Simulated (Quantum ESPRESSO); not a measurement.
# Carriers in Ba2SeO (invented, CuAu-ordered zincblende type), part 3 of 8

How do electrons and holes move in Ba2SeO (invented, CuAu-ordered zincblende type)? Find the band edges, their curvature and the transport coefficients against doping.

Quantum ESPRESSO 7.5; DFT PBE, scalar-relativistic, plane waves, GBRV ultrasoft pseudopotentials.

So far, gap on the ground-state mesh (eV): step 2 (a first look on a coarse mesh) 1.45; step 3 (relaxation) 1.83. The relaxed cell has a = 4.685, c = 6.542 Å (conventional setting).

## (4) Ground state

The self-consistent density of the unstrained cell, on which its band runs build.

scf.in reads:

```
&CONTROL
  calculation = 'scf'
  prefix      = 'x'
  outdir      = './tmp'
  pseudo_dir  = './pseudo'
  tprnfor     = .true.
  tstress     = .true.
/
&SYSTEM
  ibrav       = 0
  nat         = 4
  ntyp        = 3
  ecutwfc     = 45.0
  ecutrho     = 270.0
  occupations = 'fixed'
  nbnd        = 18
/
&ELECTRONS
  conv_thr         = 1.0d-12
  mixing_beta      = 0.7
  electron_maxstep = 100
/
ATOMIC_SPECIES
 O      15.9990  O.upf
 Se     78.9710  Se.upf
 Ba    137.3270  Ba.upf
CELL_PARAMETERS angstrom
     4.685353978    0.000000000    0.000000000
     0.000000000    4.685353978    0.000000000
     0.000000000    0.000000000    6.542255405
ATOMIC_POSITIONS crystal
 O      0.000000000   0.000000000   0.000000000
 Se     0.500000000   0.500000000   0.500000000
 Ba     0.000000000   0.500000000   0.188431435
 Ba     0.500000000   0.000000000   0.811568565
K_POINTS automatic
 6 6 4 0 0 0
```

Command:

```console
OMP_NUM_THREADS=1 mpirun -n 4 pw.x -nk 4 -in scf.in > scf.out
```

Output:

```text
[banner, memory and clock lines left out]
Program PWSCF v.7.5

     Message from routine setup:
     using ibrav=0 with symmetry is DISCOURAGED, use correct ibrav instead

     G-vector sticks info

     bravais-lattice index     =            0
     lattice parameter (alat)  =       8.8540  a.u.
     unit-cell volume          =     969.1900 (a.u.)^3
     number of atoms/cell      =            4
     number of atomic types    =            3
     number of electrons       =        32.00
     number of Kohn-Sham states=           18
     kinetic-energy cutoff     =      45.0000  Ry
     charge density cutoff     =     270.0000  Ry
     scf convergence threshold =      1.0E-12
     mixing beta               =       0.7000
     number of iterations used =            8  plain     mixing
     Exchange-correlation= SLA  PW   PBE  PBE
                           (   1   4   3   4   0   0   0)

     celldm(1)=   8.854036  celldm(2)=   0.000000  celldm(3)=   0.000000
     celldm(4)=   0.000000  celldm(5)=   0.000000  celldm(6)=   0.000000

     crystal axes: (cart. coord. in units of alat)
               a(1) = (   1.000000   0.000000   0.000000 )
               a(2) = (   0.000000   1.000000   0.000000 )
               a(3) = (   0.000000   0.000000   1.396320 )

     reciprocal axes: (cart. coord. in units 2 pi/alat)
               b(1) = (  1.000000  0.000000  0.000000 )
               b(2) = (  0.000000  1.000000  0.000000 )
               b(3) = (  0.000000  0.000000  0.716168 )

     PseudoPot. # 1 for O  read from file:
     ./pseudo/O.upf
     Pseudo is Ultrasoft + core correction, Zval =  6.0
     Using radial grid of  737 points,  5 beta functions with:
                l(1) =   0
                l(2) =   0
                l(3) =   1
                l(4) =   1
                l(5) =   2
     Q(r) pseudized with  8 coefficients,  rinner =    0.900   0.900   0.900
                                                       0.900   0.900

     PseudoPot. # 2 for Se read from file:
     ./pseudo/Se.upf
     Pseudo is Ultrasoft + core correction, Zval =  6.0
     Using radial grid of  877 points,  6 beta functions with:
                l(1) =   0
                l(2) =   0
                l(3) =   1
                l(4) =   1
                l(5) =   2
                l(6) =   2
     Q(r) pseudized with  8 coefficients,  rinner =    1.300   1.300   1.300
                                                       1.300   1.300

     PseudoPot. # 3 for Ba read from file:
     ./pseudo/Ba.upf
     Pseudo is Ultrasoft + core correction, Zval = 10.0
     Using radial grid of  907 points,  7 beta functions with:
                l(1) =   0
                l(2) =   0
                l(3) =   1
                l(4) =   1
                l(5) =   2
                l(6) =   2
                l(7) =   3
     Q(r) pseudized with  6 coefficients,  rinner =    1.700   1.700   1.700
                                                       1.700   1.700   1.700
                                                       1.700

     atomic species   valence    mass     pseudopotential
     O                 6.00    15.99900     O ( 1.00)
     Se                6.00    78.97100     Se( 1.00)
     Ba               10.00   137.32700     Ba( 1.00)

      8 Sym. Ops. (no inversion) found

   Cartesian axes

     site n.     atom                  positions (alat units)
         1        O      tau(   1) = (   0.0000000   0.0000000   0.0000000  )
         2        Se     tau(   2) = (   0.5000000   0.5000000   0.6981602  )
         3        Ba     tau(   3) = (   0.0000000   0.5000000   0.2631107  )
         4        Ba     tau(   4) = (   0.5000000   0.0000000   1.1332098  )

     number of k points=    30
                       cart. coord. in units 2pi/alat
        k(    1) = (   0.0000000   0.0000000   0.0000000), wk =   0.0138889
        k(    2) = (   0.0000000   0.0000000   0.1790420), wk =   0.0277778
        k(    3) = (   0.0000000   0.0000000  -0.3580840), wk =   0.0138889
        k(    4) = (   0.0000000   0.1666667   0.0000000), wk =   0.0555556
        k(    5) = (   0.0000000   0.1666667   0.1790420), wk =   0.1111111
        k(    6) = (   0.0000000   0.1666667  -0.3580840), wk =   0.0555556
        k(    7) = (   0.0000000   0.3333333   0.0000000), wk =   0.0555556
        k(    8) = (   0.0000000   0.3333333   0.1790420), wk =   0.1111111
        k(    9) = (   0.0000000   0.3333333  -0.3580840), wk =   0.0555556
        k(   10) = (   0.0000000  -0.5000000   0.0000000), wk =   0.0277778
        k(   11) = (   0.0000000  -0.5000000   0.1790420), wk =   0.0555556
        k(   12) = (   0.0000000  -0.5000000  -0.3580840), wk =   0.0277778
        k(   13) = (   0.1666667   0.1666667   0.0000000), wk =   0.0555556
        k(   14) = (   0.1666667   0.1666667   0.1790420), wk =   0.1111111
        k(   15) = (   0.1666667   0.1666667  -0.3580840), wk =   0.0555556
        k(   16) = (   0.1666667   0.3333333   0.0000000), wk =   0.1111111
[...]
k(   23) = (   0.3333333   0.3333333   0.1790420), wk =   0.1111111
        k(   24) = (   0.3333333   0.3333333  -0.3580840), wk =   0.0555556
        k(   25) = (   0.3333333  -0.5000000   0.0000000), wk =   0.0555556
        k(   26) = (   0.3333333  -0.5000000   0.1790420), wk =   0.1111111
        k(   27) = (   0.3333333  -0.5000000  -0.3580840), wk =   0.0555556
        k(   28) = (  -0.5000000  -0.5000000   0.0000000), wk =   0.0138889
        k(   29) = (  -0.5000000  -0.5000000   0.1790420), wk =   0.0277778
        k(   30) = (  -0.5000000  -0.5000000  -0.3580840), wk =   0.0138889

     Dense  grid:    72509 G-vectors     FFT dimensions: (  48,  48,  72)

     Smooth grid:    39545 G-vectors     FFT dimensions: (  40,  40,  54)

     Initial potential from superposition of free atoms

     starting charge      31.9699, renormalised to      32.0000

     negative rho (up, down):  1.893E-01 0.000E+00
     Starting wfcs are   34 randomized atomic wfcs

     per-process dynamical memory:    67.6 Mb

     Self-consistent Calculation

     iteration #  1     ecut=    45.00 Ry     beta= 0.70
     Davidson diagonalization with overlap
     ethr =  1.00E-02,  avg # of iterations =  2.0

     negative rho (up, down):  1.807E-01 0.000E+00

     total energy              =    -216.31674556 Ry
     estimated scf accuracy    <       1.18804316 Ry

     iteration #  2     ecut=    45.00 Ry     beta= 0.70
     Davidson diagonalization with overlap
     ethr =  3.71E-03,  avg # of iterations =  5.4

     negative rho (up, down):  1.764E-01 0.000E+00

     total energy              =    -215.22055733 Ry
[...]
negative rho (up, down):  1.703E-01 0.000E+00

     total energy              =    -216.92213101 Ry
     estimated scf accuracy    <       0.00000014 Ry

     iteration # 11     ecut=    45.00 Ry     beta= 0.70
     Davidson diagonalization with overlap
     ethr =  4.34E-10,  avg # of iterations =  2.1

     negative rho (up, down):  1.703E-01 0.000E+00

     total energy              =    -216.92213104 Ry
     estimated scf accuracy    <          6.7E-10 Ry

     iteration # 12     ecut=    45.00 Ry     beta= 0.70
     Davidson diagonalization with overlap
     ethr =  2.08E-12,  avg # of iterations =  5.3

     negative rho (up, down):  1.703E-01 0.000E+00

     total energy              =    -216.92213104 Ry
     estimated scf accuracy    <          3.3E-10 Ry

     iteration # 13     ecut=    45.00 Ry     beta= 0.70
     Davidson diagonalization with overlap
     ethr =  1.02E-12,  avg # of iterations =  3.7

     negative rho (up, down):  1.703E-01 0.000E+00

     total energy              =    -216.92213104 Ry
     estimated scf accuracy    <          5.4E-10 Ry

     iteration # 14     ecut=    45.00 Ry     beta= 0.70
     Davidson diagonalization with overlap
     ethr =  1.02E-12,  avg # of iterations =  2.7

     negative rho (up, down):  1.703E-01 0.000E+00

     total energy              =    -216.92213104 Ry
     estimated scf accuracy    <          1.9E-11 Ry

     iteration # 15     ecut=    45.00 Ry     beta= 0.70
     Davidson diagonalization with overlap
     ethr =  1.00E-13,  avg # of iterations =  3.7

     negative rho (up, down):  1.703E-01 0.000E+00

     total energy              =    -216.92213104 Ry
     estimated scf accuracy    <          4.5E-12 Ry

     iteration # 16     ecut=    45.00 Ry     beta= 0.70
     Davidson diagonalization with overlap
     ethr =  1.00E-13,  avg # of iterations =  1.0

     negative rho (up, down):  1.703E-01 0.000E+00

     End of self-consistent calculation

          k = 0.0000 0.0000 0.0000 (  4911 PWs)   bands (ev):

   -21.5909 -21.4895 -10.5321  -7.2593  -6.9924  -6.9924  -6.6958  -6.5733
    -6.5733  -5.2940   3.2326   3.5806   3.6496   3.6496   4.5209   4.5209
     6.3527   7.7763

          k = 0.0000 0.0000 0.1790 (  4974 PWs)   bands (ev):

   -21.5879 -21.4926 -10.5280  -7.3103  -6.9834  -6.9834  -6.6760  -6.5835
    -6.5835  -5.2462   3.1574   3.4189   3.7301   3.7301   4.4017   4.4017
     6.9299   7.8999

          k = 0.0000 0.0000-0.3581 (  4954 PWs)   bands (ev):

   -21.5847 -21.4958 -10.5239  -7.3566  -6.9740  -6.9740  -6.6600  -6.5943
    -6.5943  -5.1990   3.0201   3.3605   3.8514   3.8514   4.2430   4.2430
     7.6628   8.2563

          k = 0.0000 0.1667 0.0000 (  4955 PWs)   bands (ev):

   -21.5809 -21.4930 -10.5871  -7.3102  -7.0720  -6.9730  -6.6982  -6.5850
    -6.4559  -5.2449   3.2371   3.6283   3.6685   3.7072   4.3561   4.4697
     6.6577   8.0206

          k = 0.0000 0.1667 0.1790 (  4956 PWs)   bands (ev):

   -21.5783 -21.4956 -10.5846  -7.4063  -6.9752  -6.9656  -6.7025  -6.5932
    -6.4585  -5.2311   3.2440   3.4621   3.7282   3.7920   4.2622   4.3633
     7.1140   8.1905

          k = 0.0000 0.1667-0.3581 (  4976 PWs)   bands (ev):

   -21.5755 -21.4984 -10.5820  -7.4722  -6.9578  -6.9004  -6.7176  -6.6018
    -6.4587  -5.2169   3.1931   3.4024   3.8138   3.8992   4.1161   4.2329
     7.8735   8.0895

          k = 0.0000 0.3333 0.0000 (  4951 PWs)   bands (ev):

   -21.5559 -21.5048 -10.6941  -7.4297  -7.1330  -6.9292  -6.7148  -6.6134
    -6.2726  -5.1732   3.3093   3.7060   3.7165   3.8414   4.0446   4.3696
     7.1715   8.7316

          k = 0.0000 0.3333 0.1790 (  4941 PWs)   bands (ev):

   -21.5544 -21.5063 -10.6941  -7.5618  -6.9541  -6.9258  -6.7134  -6.6166
    -6.2803  -5.2216   3.4076   3.6378   3.7201   3.8783   4.0232   4.2910
     7.3823   8.6809

          k = 0.0000 0.3333-0.3581 (  4942 PWs)   bands (ev):

[...]
7.6590   8.5509

          k = 0.0000-0.5000 0.0000 (  4930 PWs)   bands (ev):

[...]
7.5719   8.4636

          k = 0.0000-0.5000 0.1790 (  4930 PWs)   bands (ev):

[...]
7.5748   8.8598

          k = 0.0000-0.5000-0.3581 (  4944 PWs)   bands (ev):

[...]
7.5411   9.0450

          k = 0.1667 0.1667 0.0000 (  4951 PWs)   bands (ev):

[...]
6.8928   8.1969

          k = 0.1667 0.1667 0.1790 (  4948 PWs)   bands (ev):

[...]
7.2636   8.4157

          k = 0.1667 0.1667-0.3581 (  4954 PWs)   bands (ev):

[...]
k = 0.1667 0.3333 0.0000 (  4950 PWs)   bands (ev):

[...]
k = 0.1667 0.3333 0.1790 (  4935 PWs)   bands (ev):

[...]
k = 0.1667 0.3333-0.3581 (  4936 PWs)   bands (ev):

[...]
k = 0.1667-0.5000 0.0000 (  4916 PWs)   bands (ev):

[...]
k = 0.1667-0.5000 0.1790 (  4926 PWs)   bands (ev):

[...]
k = 0.1667-0.5000-0.3581 (  4936 PWs)   bands (ev):

[...]
k = 0.3333 0.3333 0.0000 (  4944 PWs)   bands (ev):

[...]
k = 0.3333 0.3333 0.1790 (  4931 PWs)   bands (ev):

[...]
7.4090   8.4262

          k = 0.3333 0.3333-0.3581 (  4938 PWs)   bands (ev):

[...]
7.5040   8.5811

          k = 0.3333-0.5000 0.0000 (  4922 PWs)   bands (ev):

[...]
7.5248   8.3047

          k = 0.3333-0.5000 0.1790 (  4924 PWs)   bands (ev):

[...]
7.5152   8.3281

          k = 0.3333-0.5000-0.3581 (  4924 PWs)   bands (ev):

   -21.5176 -21.5163 -10.8949  -7.5844  -7.2324  -6.8832  -6.8331  -6.5735
    -5.9183  -5.1340   3.5614   3.6395   3.8867   3.8991   4.1186   4.3440
     7.5121   8.4234

          k =-0.5000-0.5000 0.0000 (  4972 PWs)   bands (ev):

   -21.5136 -21.5136 -10.9435  -7.7868  -6.9298  -6.8792  -6.8792  -6.5708
    -5.8613  -5.2289   3.1670   3.1670   4.1052   4.2146   4.2146   4.4449
     7.6638   8.1390

          k =-0.5000-0.5000 0.1790 (  4900 PWs)   bands (ev):

   -21.5136 -21.5136 -10.9429  -7.7014  -7.0785  -6.8825  -6.8825  -6.5824
    -5.8498  -5.1555   3.3306   3.3306   4.1132   4.1132   4.1141   4.4453
     7.6506   8.1827

          k =-0.5000-0.5000-0.3581 (  4960 PWs)   bands (ev):

   -21.5136 -21.5136 -10.9422  -7.5510  -7.2860  -6.8858  -6.8858  -6.5936
    -5.8386  -5.0881   3.5933   3.5933   3.9141   3.9141   4.1231   4.4455
     7.6385   8.1593

     highest occupied, lowest unoccupied level (ev):     4.5209    6.3527

!    total energy              =    -216.92213104 Ry
     estimated scf accuracy    <          9.5E-13 Ry

     The total energy is the sum of the following terms:
     one-electron contribution =     -48.33403170 Ry
     hartree contribution      =      37.01566739 Ry
     xc contribution           =     -92.63350260 Ry
     ewald contribution        =    -112.97026413 Ry

     convergence has been achieved in  16 iterations

     negative rho (up, down):  1.703E-01 0.000E+00

     Forces acting on atoms (cartesian axes, Ry/au):

     atom    1 type  1   force =     0.00000000    0.00000000    0.00000000
     atom    2 type  2   force =     0.00000000    0.00000000    0.00000000
     atom    3 type  3   force =     0.00000000    0.00000000    0.00001172
     atom    4 type  3   force =     0.00000000    0.00000000   -0.00001172

     Total force =     0.000017     Total SCF correction =     0.000001

     Computing stress (Cartesian axis) and pressure

     negative rho (up, down):  1.703E-01 0.000E+00
          total   stress  (Ry/bohr**3)                   (kbar)     P=        0.14
   0.00000091   0.00000000   0.00000000            0.13        0.00        0.00
   0.00000000   0.00000091   0.00000000            0.00        0.13        0.00
   0.00000000   0.00000000   0.00000103            0.00        0.00        0.15

     XML data file, charge density, pseudopotentials, collected wavefunctions
```

Elapsed: 35 s, on 4 MPI ranks of Arm Neoverse V1, shared host; peak memory 0.22 GiB; 2.3 min of CPU time.

At this level the gap is 1.83 eV on the k-mesh of the self-consistent run, which can miss the band edges.

[end of part 3 of 8]

[Launcher and loader lines and one remark on files are left out of these logs.]

[Logs are printed without paths, hosts, clocks, repeated set-up lines and the standing remarks that a program may print on its own settings, such as how far it seeks lower states.]

[Hosts, paths, dates, database ids (printed as entryN), source tags and the programs' standing remarks are cut or masked in the printed files.]
